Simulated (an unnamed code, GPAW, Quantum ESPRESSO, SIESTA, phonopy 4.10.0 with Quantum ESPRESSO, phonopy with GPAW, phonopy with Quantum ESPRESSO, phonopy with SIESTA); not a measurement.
**NaBeBr3 (Pm-3m): modes at Γ in several programs**

Wanted: relaxed cell and Γ modes of NaBeBr3 (Pm-3m), from more than one program.

Method: DFT LDA, plane waves, GBRV ultrasoft pseudopotentials (first level), in Quantum ESPRESSO 7.5.

The structure was built from a prototype and need not be the compound's stable phase.

## 1. Set-up

It takes space group Pm-3m (No. 221, cubic). Conventional cell: a = 4.724 Å, b = 4.724 Å, c = 4.724 Å, α = 90.00°, β = 90.00°, γ = 90.00°. Nearest to Na lie 12 Br at 3.34 Å. Nearest to Be lie 6 Br at 2.36 Å. Nearest to Br lie 2 Be at 2.36 Å and 4 Na at 3.34 Å. Farther neighbours and most contacts between anions are not listed.

## 2. A first look

A cheap run with smearing and empty bands tells whether the crystal has a gap, which sets the smearing width and the k meshes later on.

This step: DFT LDA, scalar-relativistic, plane waves, PAW; PAW set soft_1 (unnamed code).

input.yaml

```yaml
crystal:
  lattice:
    - [4.7236, 0.0, 0.0]
    - [0.0, 4.7236, 0.0]
    - [0.0, 0.0, 4.7236]
  atoms:
    - { symbol: Na, position: [0.0, 0.0, 0.0] }
    - { symbol: Be, position: [0.5, 0.5, 0.5] }
    - { symbol: Br, position: [0.5, 0.5, 0.0] }
    - { symbol: Br, position: [0.5, 0.0, 0.5] }
    - { symbol: Br, position: [0.0, 0.5, 0.5] }
kpoints:
  mp_grid: { grid: [4, 4, 4] }
hamiltonian:
  xc: lda
  pseudopotentials: { kind: paw, paw: { folder: soft_1 }, xc_functional: pbe }
scf:
  occupations: { method: gaussian, width: 0.1 }
output:
  forces: true
  stress: true
  eigenvalues: true
```

Started as:

```console
dft run input.yaml --threads 4 --pin off --max-ram 9216MiB --backend cpu --events-out ev --progress --plain --runs-dir out
```

Numbers of over 12 decimals in the logs are rounded to 6 here.

The program printed:

```text
Engine: dft, x86_64-unknown-linux-gnu
Pseudopotentials: kind: paw
Pseudopotential: Na, paw, valence charge 9, recommended cutoff 420 eV (normal), soft_1/Na.paw
Pseudopotential: Be, paw, valence charge 2, recommended cutoff 420 eV (normal), soft_1/Be.paw
Pseudopotential: Br, paw, valence charge 7, recommended cutoff 420 eV (normal), soft_1/Br.paw
Functional definition: SPW92
  exchange = slater_x
  correlation = pw_c
Crystal: 5 atoms, lattice volume = 105.395 Å³
Basis set: ecut = 420 eV, 2103 PW (Γ)
Bands: 21, of which v1, the nominal top of the filled ones, is band 16 counted from 1 (15 counted from 0)
Symmetry: 48 space group operations
Space group: Pm-3m (ITA 221), of the structure as read, at distance tolerance 4.7e-5 Å
k-points: 10 of 64
Non-local potential: Na, projectors of the file, l = 0: 3, l = 1: 2, l = 2: 1
Non-local potential: Be, projectors of the file, l = 0: 2, l = 1: 2, l = 2: 1
[...]
--- Forces (eV/Å), atoms counted from 1 ---
  atom   1  Na    -0.00000000     0.00000000     0.00000000
  atom   2  Be     0.00000000     0.00000000     0.00000000
  atom   3  Br     0.00000000    -0.00000000    -0.00000000
  atom   4  Br    -0.00000000    -0.00000000    -0.00000000
  atom   5  Br     0.00000000    -0.00000000     0.00000000
  max |Σ_I F_I| component: 2.99e-30 eV/Å
--- Stress (GPa, compression-positive) ---
        2.826298       0.000000       0.000000
       -0.000000       2.826298      -0.000000
        0.000000       0.000000       2.826298
  P = ⅓ Tr σ = 2.8263 GPa (28.263 kbar)
--- Band table (eV; the first three rows and the last of 10) ---
  k-point 0: bands = [... 12 lower, 3.2131, 3.6826, 3.6826, 3.6826, 5.5829, 7.8446, 10.9294, 10.9294, ... 1 higher]
  k-point 1: bands = [... 12 lower, 2.8318, 2.9376, 3.5410, 3.5410, 6.4707, 9.0060, 10.9507, 11.5428, ... 1 higher]
  k-point 2: bands = [... 12 lower, 2.3302, 2.6937, 3.5237, 3.5237, 8.7447, 8.7665, 10.3220, 11.5557, ... 1 higher]
  k-point 9: bands = [... 12 lower, 3.4974, 4.6507, 4.6507, 4.6507, 7.6601, 8.4301, 8.4301, 8.4301, ... 1 higher]
[key lines of the parts left out:]
SCF converged after 7 iterations
Free energy (F): -9640.856055 eV
Fermi energy:    5.124498 eV
```

Elapsed: 0.77 s, on 4 threads of Intel Xeon at 2.70GHz, shared host; peak memory 0.36 GiB.

Numbers from this step:

```
pressure          : 2.826 GPa
gap on the k-mesh : 0.9323 eV
volume per atom   : 21.08 Å³
```

A gap of 0.93 eV opens on this mesh, so the crystal is taken as an insulator; the start stands at 2.8 GPa.

## 3. The level's own cell, Quantum ESPRESSO LDA

A level has its own equilibrium cell, which is sought here; levels that aren't relaxed below take the first one's cell. Plane waves with GBRV ultrasoft potentials: the basis doesn't move with the atoms and converges with the cutoff.

This step: DFT LDA, plane waves, GBRV ultrasoft pseudopotentials (Quantum ESPRESSO 7.5).

relax.py

```python
import os
import numpy as np
from ase.io import read, write
from ase.calculators.espresso import Espresso, EspressoProfile
from ase.constraints import FixSymmetry
from ase.optimize import BFGS
from ase.filters import FrechetCellFilter

def calculator(label):
    return Espresso(profile=EspressoProfile(command='mpirun -n 4 pw.x -nk 4', pseudo_dir=os.path.abspath('pseudo')), directory=label,
                    pseudopotentials={'Na': 'Na.upf', 'Be': 'Be.upf', 'Br': 'Br.upf'}, kpts=(6, 6, 6),
                    input_data=dict(ecutwfc=61.0, ecutrho=366.0, occupations='smearing', smearing='gaussian', degauss=0.002, conv_thr=1e-10,
                                    mixing_beta=0.7, electron_maxstep=200, tprnfor=True, tstress=True, disk_io='none'))

atoms = read('POSCAR')
atoms.set_constraint(FixSymmetry(atoms, symprec=1e-3))
atoms.calc = calculator('relax')
opt = BFGS(FrechetCellFilter(atoms), trajectory='relax.traj')
if not opt.run(fmax=0.002, steps=80):
    raise RuntimeError('relaxation not converged')
print('cell', atoms.cell.cellpar().round(4), 'volume per atom', round(atoms.get_volume() / len(atoms), 4))
```

POSCAR

```
Na Be Br
 1.0000000000000000
     4.7236000000000002    0.0000000000000000    0.0000000000000000
     0.0000000000000000    4.7236000000000002    0.0000000000000000
     0.0000000000000000    0.0000000000000000    4.7236000000000002
 Na  Be  Br 
   1   1   3
Direct
  0.0000000000000000  0.0000000000000000  0.0000000000000000
  0.5000000000000000  0.5000000000000000  0.5000000000000000
  0.5000000000000000  0.5000000000000000  0.0000000000000000
  0.5000000000000000  0.0000000000000000  0.5000000000000000
  0.0000000000000000  0.5000000000000000  0.5000000000000000
```

Started as:

```console
python relax.py
```

The program printed:

```text
[clock times left out]
Step          Energy          fmax
BFGS:    0    -3580.026038        0.378174
BFGS:    1    -3580.032010        0.356160
BFGS:    2    -3580.081687        0.022652
BFGS:    3    -3580.081945        0.001479
cell [ 4.8178  4.8178  4.8178 90.     90.     90.    ] volume per atom 22.3656
```

The steps of the relaxation:

| step | energy less that of the first step (eV) | volume (Å³) |
| --- | --- | --- |
| 1 | 0.0000 | 105.39 |
| 2 | -0.0060 | 105.74 |
| 3 | -0.0556 | 111.43 |
| 4 | -0.0559 | 111.83 |

| conventional cell, symmetrised | before | after | change |
| --- | --- | --- | --- |
| a (Å) | 4.724 | 4.818 | +2.0 % |
| b (Å) | 4.724 | 4.818 | +2.0 % |
| c (Å) | 4.724 | 4.818 | +2.0 % |
| volume (Å³/atom) | 21.08 | 22.37 | +6.1 % |

The relaxed structure:

```xyz
5
Lattice="4.8178 0.0000 0.0000 0.0000 4.8178 0.0000 0.0000 0.0000 4.8178" Properties=species:S:1:pos:R:3 pbc="T T T"
Na    0.0000    0.0000    0.0000
Be    2.4089    2.4089    2.4089
Br    2.4089    2.4089    0.0000
Br    2.4089    0.0000    2.4089
Br    0.0000    2.4089    2.4089
```

Numbers from this step:

```yaml
volume_per_atom: 22.37 Å³
```

The cutoff is raised for this step, since the stress converges more slowly than the forces and a low one would shrink the cell.

## 4. Displaced cells, Quantum ESPRESSO LDA (own cell)

At the zone centre all cells move alike, so single atoms of the unit cell are moved, by 0.02 Å along the few directions that symmetry leaves unlike.

forces.py

```python
import os
import numpy as np
from ase.io import read, write
from ase.calculators.espresso import Espresso, EspressoProfile
from glob import glob

def calculator(label):
    return Espresso(profile=EspressoProfile(command='mpirun -n 4 pw.x -nk 4', pseudo_dir=os.path.abspath('pseudo')), directory=label,
                    pseudopotentials={'Na': 'Na.upf', 'Be': 'Be.upf', 'Br': 'Br.upf'}, kpts=(6, 6, 6),
                    input_data=dict(ecutwfc=45.0, ecutrho=270.0, occupations='smearing', smearing='gaussian', degauss=0.002, conv_thr=1e-10,
                                    mixing_beta=0.7, electron_maxstep=200, tprnfor=True, tstress=False, disk_io='none'))

forces = []
for name in sorted(glob('POSCAR-*')):
    atoms = read(name, format='vasp')
    atoms.calc = calculator(name.replace('POSCAR', 'disp'))
    forces.append(atoms.get_forces())
    print(name, 'energy', round(atoms.get_potential_energy(), 6), 'eV  largest force', round(float(abs(forces[-1]).max()), 5), 'eV/A', flush=True)
np.save('forces.npy', np.array(forces))
```

POSCAR

```
Na Be Br
 1.0000000000000000
     4.8178136000000009    0.0000000000000000    0.0000000000000000
     0.0000000000000000    4.8178136000000009    0.0000000000000000
     0.0000000000000000    0.0000000000000000    4.8178136000000009
 Na  Be  Br 
   1   1   3
Direct
  0.0000000000000000  0.0000000000000000  0.0000000000000000
  0.5000000000000000  0.5000000000000000  0.5000000000000000
  0.5000000000000000  0.5000000000000000  0.0000000000000000
  0.5000000000000000  0.0000000000000000  0.5000000000000000
  0.0000000000000000  0.5000000000000000  0.5000000000000000
```

displace.py

```python
import phonopy
from phonopy.interface.calculator import read_crystal_structure, write_supercells_with_displacements

cell, info = read_crystal_structure('POSCAR', interface_mode='vasp')
ph = phonopy.Phonopy(cell, supercell_matrix=[1, 1, 1], primitive_matrix='P')
ph.generate_displacements(distance=0.02)
write_supercells_with_displacements('vasp', ph.supercell, ph.supercells_with_displacements)
ph.save('phonopy_disp.yaml')
print(len(ph.supercells_with_displacements), 'displaced supercells of', len(ph.supercell), 'atoms')
```

Started as:

```console
python displace.py
python forces.py
```

The program printed:

```text
POSCAR-001 energy -3580.07854 eV  largest force 0.00427 eV/A
POSCAR-002 energy -3580.078987 eV  largest force 0.04458 eV/A
POSCAR-003 energy -3580.078091 eV  largest force 0.04116 eV/A
```

The largest force components lie between 0.0043 and 0.045 eV/Å; forces this small want a tight SCF. The forces are taken at 45 Ry, well under the cutoff of the relaxation, so they carry a larger basis error.

## 5. Force constants by phonopy, Quantum ESPRESSO LDA (own cell)

Forces over shifts give the constants, symmetry fills in the rest, and the drift of the forces is removed so that the acoustic modes vanish at Γ.

phonons.py

```python
import numpy as np
import phonopy

ph = phonopy.load('phonopy_disp.yaml', produce_fc=False, is_nac=False)
f = np.load('forces.npy')
ph.forces = f - f.mean(axis=1, keepdims=True)
ph.produce_force_constants()
ph.symmetrize_force_constants()
ph.run_qpoints([[0, 0, 0]])
print('THz', np.round(ph.qpoints.frequencies[0], 3))
ph.set_irreps([0, 0, 0], degeneracy_tolerance=0.05)
ph.show_irreps()
```

Started as:

```console
python phonons.py
```

The program printed:

```text
THz [-7.953 -7.953 -7.953 -1.579 -1.579 -1.579 -0.    -0.     0.     1.023
  1.023  1.023  3.999  3.999  3.999]

-------------------------------
  Irreducible representations
-------------------------------
q-point: [0. 0. 0.]
Point group: m-3m
Point group at q-point: m-3m

Original rotation matrices:

     1         2         3         4         5         6
 --------  --------  --------  --------  --------  --------
  1  0  0  -1  0  0   0 -1  0   0  1  0  -1  0  0   1  0  0
  0  1  0   0 -1  0   1  0  0  -1  0  0   0 -1  0   0  1  0
  0  0  1   0  0 -1   0  0  1   0  0 -1   0  0  1   0  0 -1

     7         8         9        10        11        12
 --------  --------  --------  --------  --------  --------
  0  1  0   0 -1  0   1  0  0  -1  0  0   0 -1  0   0  1  0
 -1  0  0   1  0  0   0 -1  0   0  1  0  -1  0  0   1  0  0
  0  0  1   0  0 -1   0  0 -1   0  0  1   0  0 -1   0  0  1

    13        14        15        16        17        18
 --------  --------  --------  --------  --------  --------
 -1  0  0   1  0  0   0  1  0   0 -1  0   0  0  1   0  0 -1
  0  1  0   0 -1  0   1  0  0  -1  0  0   1  0  0  -1  0  0
  0  0 -1   0  0  1   0  0 -1   0  0  1   0  1  0   0 -1  0

    19        20        21        22        23        24
 --------  --------  --------  --------  --------  --------
  0  0  1   0  0 -1   0  0  1   0  0 -1   0  0  1   0  0 -1
  0 -1  0   0  1  0  -1  0  0   1  0  0   0  1  0   0 -1  0
  1  0  0  -1  0  0   0 -1  0   0  1  0  -1  0  0   1  0  0

    25        26        27        28        29        30
 --------  --------  --------  --------  --------  --------
  0  0 -1   0  0  1   0  0 -1   0  0  1   0  0 -1   0  0  1
  1  0  0  -1  0  0   0 -1  0   0  1  0  -1  0  0   1  0  0
  0 -1  0   0  1  0  -1  0  0   1  0  0   0  1  0   0 -1  0

    31        32        33        34        35        36
 --------  --------  --------  --------  --------  --------
  0  0 -1   0  0  1   0  1  0   0 -1  0   1  0  0  -1  0  0
[...]
37        38        39        40        41        42
 --------  --------  --------  --------  --------  --------
[...]
43        44        45        46        47        48
 --------  --------  --------  --------  --------  --------
[...]
Transformation matrix:

 1.000  0.000  0.000
 0.000  1.000  0.000
 0.000  0.000  1.000

Rotation matrices after transformation matrix:

     E         i        C4        S4       C4^2       sgh
 --------  --------  --------  --------  --------  --------
[...]
C4        S4       C4^2       sgh       C2        sgd
 --------  --------  --------  --------  --------  --------
[...]
C4^2       sgh       C2        sgd       C3        S6
 --------  --------  --------  --------  --------  --------
[...]
C2        sgd       C3        S6        C4        S4
 --------  --------  --------  --------  --------  --------
[...]
C3        S6        C2        sgd       C3        S6
 --------  --------  --------  --------  --------  --------
[...]
C4        S4        C3        S6        C4        S4
 --------  --------  --------  --------  --------  --------
[...]
0  1  0   0 -1  0   0  0  1   0  0 -1   0  0  1   0  0 -1
  1  0  0  -1  0  0   1  0  0  -1  0  0   0 -1  0   0  1  0

    C3        S6        C2        sgd       C3        S6
 --------  --------  --------  --------  --------  --------
  0 -1  0   0  1  0  -1  0  0   1  0  0   0 -1  0   0  1  0
  0  0  1   0  0 -1   0  0  1   0  0 -1   0  0 -1   0  0  1
 -1  0  0   1  0  0   0  1  0   0 -1  0   1  0  0  -1  0  0

    C2        sgd       C3        S6        C4        S4
 --------  --------  --------  --------  --------  --------
 -1  0  0   1  0  0   0  1  0   0 -1  0   1  0  0  -1  0  0
  0  0 -1   0  0  1   0  0 -1   0  0  1   0  0 -1   0  0  1
  0 -1  0   0  1  0  -1  0  0   1  0  0   0  1  0   0 -1  0

Character table:

  1 (  -7.953): T1u
    ( 3,   0.0) ( 3, 180.0) ( 1,   0.0) ( 1, 180.0) ( 1, 180.0) ( 1,   0.0)
    ( 1,   0.0) ( 1, 180.0) ( 1, 180.0) ( 1,   0.0) ( 1, 180.0) ( 1,   0.0)
    ( 1, 180.0) ( 1,   0.0) ( 1, 180.0) ( 1,   0.0) ( 0,   0.0) ( 0,   0.0)
    ( 1, 180.0) ( 1,   0.0) ( 0,   0.0) ( 0,   0.0) ( 1,   0.0) ( 1, 180.0)
    ( 0,   0.0) ( 0,   0.0) ( 1, 180.0) ( 1,   0.0) ( 0,   0.0) ( 0,   0.0)
    ( 1,   0.0) ( 1, 180.0) ( 0,   0.0) ( 0,   0.0) ( 1,   0.0) ( 1, 180.0)
    ( 0,   0.0) ( 0,   0.0) ( 1, 180.0) ( 1,   0.0) ( 0,   0.0) ( 0,   0.0)
    ( 1, 180.0) ( 1,   0.0) ( 0,   0.0) ( 0,   0.0) ( 1,   0.0) ( 1, 180.0)

  4 (  -1.579): T1u
    ( 3,   0.0) ( 3, 180.0) ( 1,   0.0) ( 1, 180.0) ( 1, 180.0) ( 1,   0.0)
    ( 1,   0.0) ( 1, 180.0) ( 1, 180.0) ( 1,   0.0) ( 1, 180.0) ( 1,   0.0)
    ( 1, 180.0) ( 1,   0.0) ( 1, 180.0) ( 1,   0.0) ( 0,   0.0) ( 0,   0.0)
    ( 1, 180.0) ( 1,   0.0) ( 0,   0.0) ( 0,   0.0) ( 1,   0.0) ( 1, 180.0)
    ( 0,   0.0) ( 0,   0.0) ( 1, 180.0) ( 1,   0.0) ( 0,   0.0) ( 0,   0.0)
    ( 1,   0.0) ( 1, 180.0) ( 0,   0.0) ( 0,   0.0) ( 1,   0.0) ( 1, 180.0)
    ( 0,   0.0) ( 0,   0.0) ( 1, 180.0) ( 1,   0.0) ( 0,   0.0) ( 0,   0.0)
    ( 1, 180.0) ( 1,   0.0) ( 0,   0.0) ( 0,   0.0) ( 1,   0.0) ( 1, 180.0)

  7 (  -0.000): T1u
[...]
10 (   1.023): T2u
[...]
13 (   3.999): T1u
    ( 3,   0.0) ( 3, 180.0) ( 1,   0.0) ( 1, 180.0) ( 1, 180.0) ( 1,   0.0)
    ( 1,   0.0) ( 1, 180.0) ( 1, 180.0) ( 1,   0.0) ( 1, 180.0) ( 1,   0.0)
    ( 1, 180.0) ( 1,   0.0) ( 1, 180.0) ( 1,   0.0) ( 0,   0.0) ( 0,   0.0)
    ( 1, 180.0) ( 1,   0.0) ( 0,   0.0) ( 0,   0.0) ( 1,   0.0) ( 1, 180.0)
    ( 0,   0.0) ( 0,   0.0) ( 1, 180.0) ( 1,   0.0) ( 0,   0.0) ( 0,   0.0)
    ( 1,   0.0) ( 1, 180.0) ( 0,   0.0) ( 0,   0.0) ( 1,   0.0) ( 1, 180.0)
    ( 0,   0.0) ( 0,   0.0) ( 1, 180.0) ( 1,   0.0) ( 0,   0.0) ( 0,   0.0)
    ( 1, 180.0) ( 1,   0.0) ( 0,   0.0) ( 0,   0.0) ( 1,   0.0) ( 1, 180.0)
```

Worked out from the results:

```yaml
highest_optical_zone_centre_mode_no_lo_to_term: 133.4 cm⁻¹
lowest_optical_zone_centre_mode: -265.3 cm⁻¹
```

No LO-TO term; unit eigenvectors of the mass-weighted matrix. The modes at Γ (shares of kinetic energy by element, %) (negative means imaginary):

| mode | frequency (cm⁻¹) | symmetry | Na % | Be % | Br % |
| --- | --- | --- | --- | --- | --- |
| 1 | -265.3 | T1u | 0 | 96 | 4 |
| 2 | -265.3 | T1u | 0 | 96 | 4 |
| 3 | -265.3 | T1u | 0 | 96 | 4 |
| 4 | -52.7 | T1u | 91 | 1 | 8 |
| 5 | -52.7 | T1u | 91 | 1 | 8 |
| 6 | -52.7 | T1u | 91 | 1 | 8 |
| 7 | 0.0 | T1u | 8 | 3 | 88 |
| 8 | 0.0 | T1u | 8 | 3 | 88 |
| 9 | 0.0 | T1u | 8 | 3 | 88 |
| 10 | 34.1 | T2u | 0 | 0 | 100 |
| 11 | 34.1 | T2u | 0 | 0 | 100 |
| 12 | 34.1 | T2u | 0 | 0 | 100 |
| 13 | 133.4 | T1u | 0 | 0 | 99 |
| 14 | 133.4 | T1u | 0 | 0 | 99 |
| 15 | 133.4 | T1u | 0 | 0 | 99 |

Displacements in mode 2 (-265.3 cm⁻¹), the largest set to 1:
```
Na1  0.00  0.01  0.02
Be2  0.00  0.51  1.00
Br3  0.00 -0.02 -0.06
Br4  0.00 -0.03 -0.03
Br5  0.00 -0.02 -0.03
```

Displacements in mode 5 (-52.7 cm⁻¹), the largest set to 1:
```
Na1  0.03  1.00  0.61
Be2  0.00 -0.13 -0.08
Br3  0.00 -0.10 -0.04
Br4  0.00 -0.06 -0.06
Br5  0.00 -0.10 -0.06
```

The lowest optical mode at Γ is imaginary, 265i cm⁻¹.

## 6. Relaxing the cell, SIESTA LDA DZP

A level has its own equilibrium cell, which is sought here; levels that aren't relaxed below take the first one's cell. Strictly confined atomic orbitals (DZP) keep the basis small; forces then carry an error of the basis and a ripple from the real-space grid.

This step: DFT LDA, numerical atomic orbitals (DZP), PseudoDojo norm-conserving pseudopotentials converted to PSML (SIESTA 5.4.2).

relax.py

```python
import os
import numpy as np
from ase.io import read, write
from ase.units import Rydberg
from ase.calculators.siesta import Siesta
from ase.calculators.siesta.parameters import Species
from ase.constraints import FixSymmetry
from ase.optimize import BFGS
from ase.filters import FrechetCellFilter

def calculator(label):
    return Siesta(label='siesta', directory=label, command='mpirun -n 4 siesta < PREFIX.fdf > PREFIX.out', xc='PW92', basis_set='DZP',
                  energy_shift=0.002 * Rydberg, mesh_cutoff=800 * Rydberg, spin='non-polarized', pseudo_path=os.path.abspath('pseudo'), symlink_pseudos=True,
                  species=[Species(symbol=e, basis_set='DZP', pseudopotential=e + '.psml') for e in ['Na', 'Be', 'Br']],
                  fdf_arguments={'kgrid.MonkhorstPack': ['6 0 0 0.0', '0 6 0 0.0', '0 0 6 0.0'], 'SCF.DM.Tolerance': 1e-6, 'MaxSCFIterations': 200, 'SCF.MustConverge': True,
                                 'ElectronicTemperature': '0.01 eV', 'SCF.Mixer.Weight': 0.2, 'SCF.Mixer.History': 8, 'Diag.ParallelOverK': True, 'PAO.Polarization.NonPerturbative': True,
                                 'Grid.CellSampling': ['0.5 0.5 0.0', '0.5 0.0 0.5', '0.0 0.5 0.5']})

atoms = read('POSCAR')
atoms.set_constraint(FixSymmetry(atoms, symprec=1e-3))
atoms.calc = calculator('relax')
opt = BFGS(FrechetCellFilter(atoms), trajectory='relax.traj')
if not opt.run(fmax=0.002, steps=80):
    raise RuntimeError('relaxation not converged')
print('cell', atoms.cell.cellpar().round(4), 'volume per atom', round(atoms.get_volume() / len(atoms), 4))
```

POSCAR is that of step 4.

Started as:

```console
python relax.py
```

The program printed:

```text
[clock times left out]
Step          Energy          fmax
BFGS:    0    -2909.268010        0.025772
BFGS:    1    -2909.268039        0.024380
BFGS:    2    -2909.268281        0.000634
cell [ 4.8112  4.8112  4.8112 90.     90.     90.    ] volume per atom 22.2743
```

Relaxation path:

| step | energy less that of the first step (eV) | volume (Å³) |
| --- | --- | --- |
| 1 | 0.0000 | 111.83 |
| 2 | 0.0000 | 111.80 |
| 3 | -0.0003 | 111.37 |

| conventional cell, symmetrised | before | after | change |
| --- | --- | --- | --- |
| a (Å) | 4.818 | 4.811 | -0.1 % |
| b (Å) | 4.818 | 4.811 | -0.1 % |
| c (Å) | 4.818 | 4.811 | -0.1 % |
| volume (Å³/atom) | 22.37 | 22.27 | -0.4 % |

Final coordinates:

```
CELL_PARAMETERS angstrom
4.81125 0.00000 0.00000
0.00000 4.81125 0.00000
0.00000 0.00000 4.81125
ATOMIC_POSITIONS crystal
Na 0.00000 0.00000 0.00000
Be 0.50000 0.50000 0.50000
Br 0.50000 0.50000 0.00000
Br 0.50000 0.00000 0.50000
Br 0.00000 0.50000 0.50000
```

Worked out from the results:

```
volume per atom : 22.27 Å³
```

Its volume is 0.4 % below that of the first level.

[end of part 1 of 2]

[Host names and launcher messages were left out of these logs when they were recorded.]

[Logs are printed without paths, hosts, clocks, repeated set-up lines and the standing remarks that a program may print on its own settings, such as how far it seeks lower states.]

[Hosts, paths, dates, database ids (printed as entryN), source tags and the programs' standing remarks are cut or masked in the printed files.]
